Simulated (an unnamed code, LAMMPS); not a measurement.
## Finding the fault: liquid aqueous KCl at 333 K (200 atoms)

Program: the unnamed code. The cell: 62 O, 124 H, 7 K and 7 Cl.

Contents of input.yaml:

```yaml
crystal:
  lattice:
    - [13.14612, 0.0, 0.0]
    - [0.0, 13.14612, 0.0]
    - [0.0, 0.0, 13.14612]
  atoms:
    - { symbol: O, position: [0.75984, 0.75901, 0.1738], spin: 2.0 }
    - { symbol: H, position: [0.83434, 0.77418, 0.17162] }
    - { symbol: H, position: [0.72215, 0.81116, 0.13323] }
    - { symbol: O, position: [0.53272, 0.62272, 0.09984] }
    - { symbol: H, position: [0.57762, 0.5617, 0.10661] }
    - { symbol: H, position: [0.57451, 0.68588, 0.10699] }
    - { symbol: O, position: [0.36264, 0.45045, 0.76638] }
    - { symbol: H, position: [0.38374, 0.44901, 0.69332] }
    - { symbol: H, position: [0.41646, 0.41764, 0.80897] }
    - { symbol: O, position: [0.5676, 0.60583, 0.52148] }
    - { symbol: H, position: [0.52944, 0.54594, 0.54876] }
    - { symbol: H, position: [0.54442, 0.66898, 0.55697] }
    - { symbol: O, position: [0.60847, 0.06268, 0.12982] }
    - { symbol: H, position: [0.53524, 0.04211, 0.12936] }
    - { symbol: H, position: [0.6508, 0.00639, 0.10108] }
    - { symbol: O, position: [0.8081, 0.71204, 0.70509] }
    - { symbol: H, position: [0.8253, 0.69983, 0.77817] }
    - { symbol: H, position: [0.79268, 0.64569, 0.67124] }
    [... 176 atom lines left out ...]
    - { symbol: Cl, position: [0.38989, 0.95712, 0.11729] }
    - { symbol: Cl, position: [0.92898, 0.01162, 0.22683] }
    - { symbol: Cl, position: [0.94629, 0.07185, 0.62141] }
    - { symbol: Cl, position: [0.33079, 0.1025, 0.61974] }
    - { symbol: Cl, position: [0.33864, 0.72006, 0.61718] }
    - { symbol: Cl, position: [0.66188, 0.44314, 0.14338] }
kpoints:
  mp_grid: { grid: [1, 1, 1] }
hamiltonian:
  xc: pbe
scf:
  occupations: { method: fixed }
  max_iter: 100
output:
  forces: true
```

Run with:

```sh
> dft run input.yaml --threads 6 --pin off --max-ram 102400MiB --backend cuda --events-out ev --progress --plain --runs-dir out
```

What it wrote:

```text
Error: inconsistent input (magnetization.spin_polarized): false but per-atom `spin:`, `per_species`, `initial_magnetization`, `magnetic_field`, or `spin_locking` is set
```

The job ended after 0.05 s (6 threads of AMD EPYC 7R13 (Zen 3), shared host; peak memory 0.045 GiB).

Q: Name the fault and the fix.

A moment without spin polarisation: crystal.atoms[0].spin = 2.0 and starting moments = "other".

The fix is to switch spin polarisation on, or take the moment out.

The program refused it before any cycle.

[Logs are printed without paths, hosts, clocks, repeated set-up lines and the standing remarks that a program may print on its own settings, such as how far it seeks lower states.]

[Hosts, paths, dates, database ids (printed as entryN), source tags and the programs' standing remarks are cut or masked in the printed files.]
